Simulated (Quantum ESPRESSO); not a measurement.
# Dipole at the next field: 2H-TaSSe, 1 layer

How the rows were computed: Quantum ESPRESSO 7.5, PBE, GBRV ultrasoft; sawtooth field along the normal with dipole correction, ions clamped, threshold 1e-9 Ry; cell area 10.049 Å².

```tsv
field (V/Å)	dipole (e Å a cell)
0	−0.01397
0.1	0.01555
0.2	0.04507
```

To predict: What is the dipole at −0.2 V/Å, and what electrostatic thickness 4πα/A follows from the rows?

By hand: The slope is (0.04507 − (−0.01397))/0.2 = 0.2952 e Å²/V, so 4πα/A = 180.95 × 0.2952/10.049 = 5.32 Å. Linear response gives p = −0.01397 + 0.2952 × (−0.2) = −0.07301 e Å; a parabola through the three rows gives −0.07301.

**The withheld run.** p = −0.07291 e Å. The line misses by 0.2 % of the induced dipole and the parabola by 0.2 %. The response is linear over this range.

Caveats: Electrons alone respond; local and semilocal functionals tend to overscreen.

Wall times in the study that this comes from, which may hold more runs than are used here (Quantum ESPRESSO's pw.x, SCF, PBE, TaSeS, 3 atoms, k-mesh 12×12×1, cutoff 40 Ry): 4 runs, 30 to 37 s each, on 4 MPI ranks of Intel Xeon Platinum 8488C (Sapphire Rapids), shared host.

[Logs are printed without paths, hosts, clocks, repeated set-up lines and the standing remarks that a program may print on its own settings, such as how far it seeks lower states.]
